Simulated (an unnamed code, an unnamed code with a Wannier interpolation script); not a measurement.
# G0W0 band structure of GeS (puckered monolayer (GeS type))

Wanted: quasiparticle gap and band widths of GeS (puckered monolayer (GeS type)) over the whole zone.

Calculated with the unnamed code; LDA, Wannier functions and G0W0, plane waves, PAW.

### 1. Set-up

The cell holds 4 atoms: 2 Ge and 2 S. Its edges and angles: a = 3.968 Å, b = 3.706 Å, c = 28.000 Å, α = 90.0°, β = 90.0°, γ = 90.0°. Vacuum lies along c.

The structure was relaxed with LDA. The structure was generated from a model, not taken from a measurement. The runs that relaxed it are not among those shown. The default PAW set here is soft_2. Its files were made with PBE. The Coulomb interaction is cut off across the vacuum.

### 2. LDA bands

Levels along a band path, at the cheap level, show where the edges lie and whether the meshes to come will hold them.

This step: DFT, LDA, plane waves, PAW.

input.yaml

```yaml
crystal:
  lattice:
    - [3.9682029594, 0.0, 0.0]
    - [0.0, 3.7060340689, 0.0]
    - [0.0, 0.0, 28.0]
  atoms:
    - { symbol: Ge, position: [0.0913370232, 0.0, 0.5428536711] }
    - { symbol: S, position: [0.5086629768, 0.5, 0.54079276] }
    - { symbol: Ge, position: [0.5913370232, 0.5, 0.4571463289] }
    - { symbol: S, position: [0.0086629768, 0.0, 0.45920724] }
  periodic: [true, true, false]
kpoints:
  mp_grid: { grid: [10, 12, 1] }
  band_path:
    path: [[0, 0, 0], [0.5, 0, 0], [0.5, 0.5, 0], [0, 0.5, 0], [0, 0, 0]]
    npoints: 10
hamiltonian:
  xc: lda
scf:
  occupations: { method: fermi_dirac, width: 0.02 }
  n_extra_bands: 201
output:
  eigenvalues: true
  forces: true
  stress: true
  fatbands: true
  write_density: true
  write_potential: true
  elf: true
  volumetric_format: npy
```

Launch:

```bash
$ dft run input.yaml --threads 3 --pin off --max-ram 92160MiB --backend cuda --events-out ev --progress --plain --runs-dir out --devices 1 --max-vram 13GiB  # rebuilt from the run's record
```

Numbers of over 12 decimals in the logs are rounded to 6 here.

The program printed:

```text
scf.n_extra_bands = 201 over 20 filled bands (N_el = 40.0): the run solves 221 bands
GPUs: using 1 of 1 available (devices: 1).
Engine: dft, x86_64-unknown-linux-gnu
Pseudopotentials: kind: paw
Pseudopotential: Ge, paw, valence charge 14, recommended cutoff 420 eV (normal), Ge.paw
Pseudopotential: S, paw, valence charge 6, recommended cutoff 420 eV (normal), S.paw
Functional definition: SPW92
  exchange = slater_x
  correlation = pw_c
device memory: the entry about to start is reckoned to put 9.7 GiB on a device that reports 11.3 GiB free
GPU FFT provider: cuFFT
GPU libraries: cuBLAS 13.8.2, cuFFT 12.4.0, cuSOLVER 12.3.4
Crystal: 4 atoms, lattice volume = 411.776 Å³
Basis set: ecut = 420 eV, 8013 PW (Γ)
Bands: 221, of which v1, the nominal top of the filled ones, is band 20 counted from 1 (19 counted from 0)
Symmetry: 4 space group operations
Space group: Pmn21 (ITA 31), of the structure as read, at distance tolerance 7.4e-5 Å
k-points: 42 of 120 (time reversal used)
Non-local potential: Ge, projectors of the file, l = 0: 2, l = 1: 2, l = 2: 3, l = 3: 1
Non-local potential: S, projectors of the file, l = 0: 2, l = 1: 2, l = 2: 2
PAW form: soft (Blöchl's): semilocal exchange-correlation on the pseudo side does not see the compensation charge
PAW frozen core: Ge, regenerated for the run's functional, and the local potential with it (the file was generated under x = pbe(κ = 0.804, μ = 0.219515), c = pbe(β = 0.066725))
PAW frozen core: S, regenerated for the run's functional, and the local potential with it (the file was generated under x = pbe(κ = 0.804, μ = 0.219515), c = pbe(β = 0.066725))
PAW one-centre angular grid: Ge, 590 points (default); XC on 64 Gauss nodes
PAW one-centre angular grid: S, 110 points (default); XC on 64 Gauss nodes
Initial density: superposition of atomic densities (neutral atoms: chi_scale 0, normalization atom), corrected by the library's trained network
Initial wavefunctions: pseudopotential atomic-orbital guess
GPU buffer pool allocated for 129600 grid points (all kernels)
GPU transforms: local potential and band sums: pruned to the plane-wave sphere, on 27×25×192
Functional: x = slater, c = lda
SCF iter   1: F=—  HF=-10171.241480 eV  |F-HF|=—  |Δ(HF+E_count)|=         —  Δρ=2.74e-3  dr2=6.21e-2  ethr=1.77e-3  ⟨swp⟩=6.5  Hψ=49776  notcnv=0  defer=7034
preconditioner: auto → Resta (q_TF=auto, 1.850 Å⁻¹)  ε∞=1.1  [insulator: Δε(μ)=1.144 eV  Ē_g=30.898 eV  σ=0.020 eV  W_gap=1.00  n_scr=48 (ndim 8)  ℏωp=8.2 eV  f_vac=0.764  D(μ)=0.00/eV (n_scr^D=0)  ε∞_Penn≈1.1  vacuum switching on, ρ_ref=6.9e-2 e/Å³]
SCF iter   2: F=—  HF=-10171.223483 eV  |F-HF|=—  |Δ(HF+E_count)|=   1.80e-2  Δρ=1.31e-3  dr2=1.04e-2  ethr=1.55e-4  ⟨swp⟩=2.0  Hψ=10911  notcnv=0  defer=8119
SCF iter   3: F=—  HF=-10171.220924 eV  |F-HF|=—  |Δ(HF+E_count)|=   2.56e-3  Δρ=5.95e-4  dr2=1.34e-3  ethr=2.61e-5  ⟨swp⟩=3.6  Hψ=2350  notcnv=0  defer=8192
SCF iter   4: F=—  HF=-10171.220914 eV  |F-HF|=—  |Δ(HF+E_count)|=   1.03e-5  Δρ=2.16e-4  dr2=1.87e-4  ethr=3.35e-6  ⟨swp⟩=2.2  Hψ=1558  notcnv=0  defer=8192
SCF iter   5: F=—  HF=-10171.220935 eV  |F-HF|=—  |Δ(HF+E_count)|=   2.12e-5  Δρ=6.28e-5  dr2=1.26e-5  ethr=4.67e-7  ⟨swp⟩=2.9  Hψ=1686  notcnv=0  defer=8192
SCF iter   6: F=—  HF=-10171.221013 eV  |F-HF|=—  |Δ(HF+E_count)|=   7.82e-5  Δρ=1.39e-5  dr2=6.94e-7  ethr=3.14e-8  ⟨swp⟩=2.7  Hψ=4049  notcnv=0  defer=8197
SCF iter   7: F=-10171.221014 eV  HF=-10171.221014 eV  |F-HF|=2.88e-8  |Δ(HF+E_count)|=   9.05e-7  Δρ=2.59e-6  dr2=2.73e-8  ethr=2.50e-10  ⟨swp⟩=32.7  Hψ=129460  notcnv=0
SCF 1 converged in 7 iterations: F = -10171.221014 eV  dr2 = 2.73e-8
[...]
device memory: the entry about to start is reckoned to put 6.4 GiB on a device that reports 20.5 GiB free (of which the cap on the GPU budget leaves the run 13.0 GiB)
NSCF: frozen V_eff on 41 k-points
WARN: The output density's exchange-correlation potential varies sharply where the density is thin. Do not read a vacuum level from v_tot or v_xc, or from such a field of the output density. On a cell that repeats whose density bears no net charge and no dipole along the vacuum's axis use v_es (v_loc + v_h of the components); under efield.dipole_correction with no amplitude use v_es + v_field, which holds any externa [...]
SCF converged after 7 iterations
Free energy (F): -10171.221014 eV
Harris-Foulkes:  -10171.221014 eV  (|F-HF|=2.88e-8)
Internal energy: -10171.221014 eV  (E = F + TS)
E sigma→0 (E₀):  -10171.221014 eV
Fermi energy:    -4.084706 eV
--- Per-component energies (eV) ---
  E_band       = -799.389753
  E_kinetic    = 435.084784
  E_local      = -59569.500925  (includes V_loc(G=0)·N_el)
  E_nonlocal   = 893.631174
  E_hartree    = 29186.042797
  E_xc         = -342.593324
  E_vxc        = -304.921339  (∫ρ·V_xc dr)
  E_paw        = -5009.850495  (= ΣΔE_a)
  E_vpaw       = -625.761171  (= ΣTr[D̂ρ^β])
  E_aug_tail   = 0.000590  (compensation charges beyond the density's cutoff)
  E_ewald      = 24231.841338
  E_core_change = 4.123048  (= ΣΔE_core)
  E_smearing   = -0.000000  (= −TS)
  E_closure    = -0.000000  (closes the sum)
  Σ components = -10171.221014   (vs F -10171.221014, Δ=0.00e0)
--- Forces (eV/Å), atoms counted from 1 ---
  atom   1  Ge    -0.01153360    -0.00000000    -0.00101654
  atom   2  S      0.01153086     0.00000000    -0.02516050
  atom   3  Ge    -0.01153360    -0.00000000     0.00101654
  atom   4  S      0.01153086     0.00000000     0.02516050
  max |Σ_I F_I| component: 5.49e-6 eV/Å
--- 2D stress c σ (N/m, compression-positive) ---
        0.048774       0.000000       0.000000
        0.000000       0.051866       0.000000
        0.000000       0.000000       0.000000
  P = ½ c Tr σ = 0.0503 N/m
--- Band table (eV; the first three rows and the last of 42) ---
  k-point 0: bands = [... 16 lower, -8.5773, -6.9970, -6.9678, -5.2908, -3.3013, -2.0600, -0.9275 (-0.9276°), -0.5475 (-0.5503°), ... 197 higher]
  k-point 1: bands = [... 16 lower, -8.5104, -7.1000, -6.6556, -5.3159, -3.2766, -1.8031 (-1.8031°), -1.0709 (-1.0709°), -0.5859 (-0.5871°), ... 197 higher]
  k-point 2: bands = [... 16 lower, -8.3262, -7.0636, -6.2131, -5.4170, -3.1802, -1.7027, -1.2402 (-1.2402°), -1.0585 (-1.0585°), ... 197 higher]
  k-point 41: bands = [... 16 lower, -9.0581, -9.0581, -6.7789, -6.7789, -1.2557, -1.2557, 0.5779, 0.5779, ... 197 higher]
  ° read free of the cell's end (the report's vacuum.weakly_bound_levels)
  °? not known for the slab's own: over its row's bound_up_to_ev there, or no deeper under its free states than its continued_xc_part_ev in size
```

The job ended after 33 s (1 × NVIDIA H100 80GB HBM3 (shared by 6 runs) with 3 threads of AMD EPYC 7R13 (Zen 3), shared host; peak memory 2.2 GiB).

The column dr2 measures how far the density is from self-consistency, as an energy; F and HF (Harris–Foulkes) agree once it is small.

This step gave:

```
filled bands         : 20
gap                  : 1.171 eV
valence top at       : k = (0.400, 0.000, 0.000)
conduction bottom at : k = (0.000, 0.400, 0.000)
least direct gap     : 1.359 eV
```

The gap is indirect, with the least direct gap 0.19 eV higher.

ELF in the ca plane at fractional y = 0.000, with atoms of Ge and S within 0.2 Å of it. It is the smooth field of the valence electrons, not physical close to the nuclei.

Ten even steps from '0' (0.00) to '9' (0.90), each cell a mean:
```
00000000000000001368963687443468974100000000
00000000000000000136888874235677531000000000
00000000000000000012467642012221100000000000
00000000000000000000122210000000000000000000
00000000000000000000000000000000000000000000
00000000000000000000011100112211000000000000
00000000000000000012466532223333210000000000
00000000000000000147999875321246642000000000
00000000000000001479986897410036885200000000
00000000000000001479940497420147986200000000
```
Columns run along c (16.0 Å, from fractional 0.17 to 0.74 of the cell), rows up along a (4.0 Å). Atoms in or near the plane, at fractional coordinates: Ge at (0.54, 0.09), S at (0.46, 0.01).

Electrostatic potential energy in the ca plane at fractional y = 0.000, with atoms of Ge and S within 0.2 Å of it. With pseudopotentials it is smooth inside the atoms' cores, unlike the true potential.

Ten even steps from '0' (-39 eV) to '9' (0 eV), each cell a mean:
```
99999999999999999998300047731148999999999999
99999999999999999999742478887789999999999999
99999999999999999999988899999999999999999999
99999999999999999999999999999999999999999999
99999999999999999999999999999999999999999999
99999999999999999999999999988899999999999999
99999999999999999999999999865578999999999999
99999999999999999999865688610037999999999999
99999999999999999998500057400015899999999999
99999999999999999998201037400016999999999999
```
Columns run along c (16.0 Å, from fractional 0.17 to 0.74 of the cell; values clipped at the 3rd and 97th percentile), rows up along a (4.0 Å). Atoms in or near the plane, at fractional coordinates: Ge at (0.54, 0.09), S at (0.46, 0.01).

### 3. Wannier functions (Ge:4s Ge:4p S:3p) on 20×24×1

Localised functions give a small Hamiltonian that interpolates between mesh points at no cost.

This step: maximally localised Wannier functions, LDA, plane waves, PAW.

input.yaml, the sections that differ from step 2:

```yaml
kpoints:
  mp_grid: { grid: [10, 12, 1] }
scf:
  occupations: { method: fixed }
  n_extra_bands: 201
output:
  wannier:
    kmesh: [20, 24, 1]
    projections:
      - { species: Ge, l: s, shell: 4 }
      - { species: Ge, l: p, shell: 4 }
      - { species: S, l: p, shell: 3 }
    minimise: true
    write_hr: true
    seedname: w
    conv_tol: 1.0e-07
    max_iter: 4000
    disentanglement:
      window: [-13.79, 2.99]
      frozen_window: [-13.79, -1.61]
      conv_tol: 1.0e-08
# crystal, hamiltonian: as in step 2
```

The program printed:

```text
[...]
GPUs: using 1 of 1 available (devices: 1).
[...]
GPU FFT provider: cuFFT
GPU libraries: cuBLAS 13.8.2, cuFFT 12.4.0, cuSOLVER 12.3.4
Crystal: 4 atoms, lattice volume = 411.776 Å³
Basis set: ecut = 420 eV, 8013 PW (Γ)
Bands: 221, of which v1, the nominal top of the filled ones, is band 20 counted from 1 (19 counted from 0)
Symmetry: 4 space group operations
[...]
k-points: 42 of 120 (time reversal used)
[...]
GPU buffer pool allocated for 129600 grid points (all kernels)
[...]
SCF iter   1: F=—  HF=-10171.241328 eV  |F-HF|=—  |Δ(HF+E_count)|=         —  Δρ=2.75e-3  dr2=6.26e-2  ethr=1.77e-3  ⟨swp⟩=5.0  Hψ=33177  notcnv=0  defer=8337
[...]
SCF iter   7: F=-10171.221014 eV  HF=-10171.221014 eV  |F-HF|=2.92e-8  |Δ(HF+E_count)|=   9.56e-7  Δρ=2.58e-6  dr2=2.64e-8  ethr=2.50e-10  ⟨swp⟩=24.6  Hψ=134093  notcnv=0
SCF 1 converged in 7 iterations: F = -10171.221014 eV  dr2 = 2.64e-8
[...]
NSCF: frozen V_eff on 42 k-points
the band table was solved once the SCF had ended and its energy, with any forces and stress, was formed, with the checks that follow a solve (51382 applications of the Hamiltonian). They found nothing against the state; the energy, forces and stress were not computed again (output.eigenvalues in the input reference)
[...]
the Wannier pass solved 145 of the 480 points of its mesh, and has the states at the others by symmetry: states obtained by the crystal's operations at points that were solved too leave a residual of 5.94e-13 eV (read by the count's bands and the next), within 1.67e-5 eV
SCF converged after 7 iterations
Free energy (F): -10171.221014 eV
[...]
Internal energy: -10171.221014 eV  (E = F + TS)
E sigma→0 (E₀):  -10171.221014 eV
Fermi energy:    -4.676500 eV
[...]
--- Band table (eV; the first three rows and the last of 42) ---
  k-point 0: bands = [... 16 lower, -8.5773, -6.9970, -6.9678, -5.2908, -3.3013, -2.0599, -0.9275 (-0.9275°), -0.5475 (-0.5503°), ... 197 higher]
  k-point 1: bands = [... 16 lower, -8.5103, -7.1000, -6.6556, -5.3158, -3.2766, -1.8031 (-1.8031°), -1.0709 (-1.0709°), -0.5859 (-0.5871°), ... 197 higher]
  k-point 2: bands = [... 16 lower, -8.3261, -7.0636, -6.2131, -5.4170, -3.1802, -1.7027, -1.2402 (-1.2402°), -1.0585 (-1.0585°), ... 197 higher]
  k-point 41: bands = [... 16 lower, -9.0581, -9.0581, -6.7789, -6.7789, -1.2557, -1.2557, 0.5779, 0.5779, ... 197 higher]
  ° read free of the cell's end (the report's vacuum.weakly_bound_levels)
[...]
Wannier search: line search 1 of at most 4000: gauge-dependent spread (as the search counts it) 6.0674475 Å², largest recent change 1.3e0 Å² and fall left 3.3e-3 Å² against conv_tol 1.0e-7 Å², 0 stops escaped
```

Elapsed: 52 s, on 1 × NVIDIA H100 80GB HBM3 (shared by 6 runs) with 3 threads; peak memory 3.1 GiB.

Numbers from this step:

```
gauge-invariant spread     : 29.42 Å²
diagonal spread            : 0.1883 Å²
off-diagonal spread        : 3.084 Å²
total spread               : 32.69 Å²
least projectability       : 0.2825
localisation steps         : 33
disentanglement steps      : 535
r.m.s. interpolation error : 3.31e-5 eV
r.m.s. error near the gap  : 4.52e-5 eV
```

Near the gap the model misses directly solved bands by 0.0 meV r.m.s. and by 0 meV at most in the window tested. This tests the starting bands, not the corrections carried with them.

Wannier functions, by row:

```tsv
function	x (Å)	y (Å)	z (Å)	spread (Å²)	nearest atom	distance (Å)
1	0.923	0	14.87	2.973	Ge1	0.653
2	2.907	1.853	13.13	2.973	Ge3	0.653
3	0.484	0	15.91	2.551	Ge1	0.723
4	0.036	0.571	14.99	2.645	Ge1	0.69
5	0.036	-0.571	14.99	2.645	Ge1	0.69
6	2.468	1.853	12.09	2.551	Ge3	0.723
7	2.02	2.424	13.01	2.645	Ge3	0.69
8	2.02	1.282	13.01	2.645	Ge3	0.69
9	2.001	1.853	15.33	1.842	S2	0.19
10	2.04	1.909	15.1	1.846	S2	0.072
11	2.04	1.797	15.1	1.846	S2	0.072
12	0.017	0	12.67	1.842	S4	0.19
13	0.056	0.056	12.9	1.846	S4	0.072
14	0.056	-0.056	12.9	1.846	S4	0.072
```

Frozen up to 3.07 eV; above it the model need not follow the bands. The electronic bands at the labelled points (eV, zero at the valence-band top):

```tsv
point	band 17	band 18	band 19	band 20	band 21	band 22	band 23	band 24
Γ	-3.90	-2.32	-2.29	-0.61	1.38	2.62	3.84	4.60
halfway	-3.14	-2.14	-1.07	-0.71	1.71	2.24	2.97	3.22
X	-2.49	-2.49	-0.51	-0.51	1.84	1.84	2.43	2.43
halfway	-3.17	-3.17	-1.71	-1.71	3.00	3.00	3.87	3.87
S	-4.38	-4.38	-2.10	-2.10	3.48	3.48	5.44	5.44
halfway	-3.35	-3.35	-1.86	-1.86	2.80	2.80	3.67	3.67
Y	-2.60	-2.60	-0.93	-0.93	1.61	1.61	2.01	2.01
halfway	-3.38	-2.30	-1.07	-0.94	1.71	2.14	2.83	3.54
Γ	-3.90	-2.32	-2.29	-0.61	1.38	2.62	3.84	4.60
```

The same for Kohn-Sham, solved directly:

```tsv
point	band 17	band 18	band 19	band 20	band 21	band 22	band 23	band 24
Γ	-3.90	-2.32	-2.29	-0.61	1.38	2.62	3.75	4.13
X	-2.49	-2.49	-0.51	-0.51	1.84	1.84	2.43	2.43
S	-4.38	-4.38	-2.10	-2.10	3.42	3.42	5.25	5.25
Y	-2.60	-2.60	-0.93	-0.93	1.61	1.61	2.01	2.01
Γ	-3.90	-2.32	-2.29	-0.61	1.38	2.62	3.75	4.13
```

(Part 1 of 2 ends here.)

[Paths, hosts, dates, memory and timing lines, banners, echoed tables and standing remarks are left out of the program output.]

[Logs are printed without paths, hosts, clocks, repeated set-up lines and the standing remarks that a program may print on its own settings, such as how far it seeks lower states.]

[Runs of the session that timed out or met a known fault of the program may be left out.]

[Hosts, paths, dates, database ids (printed as entryN), source tags and the programs' standing remarks are cut or masked in the printed files.]
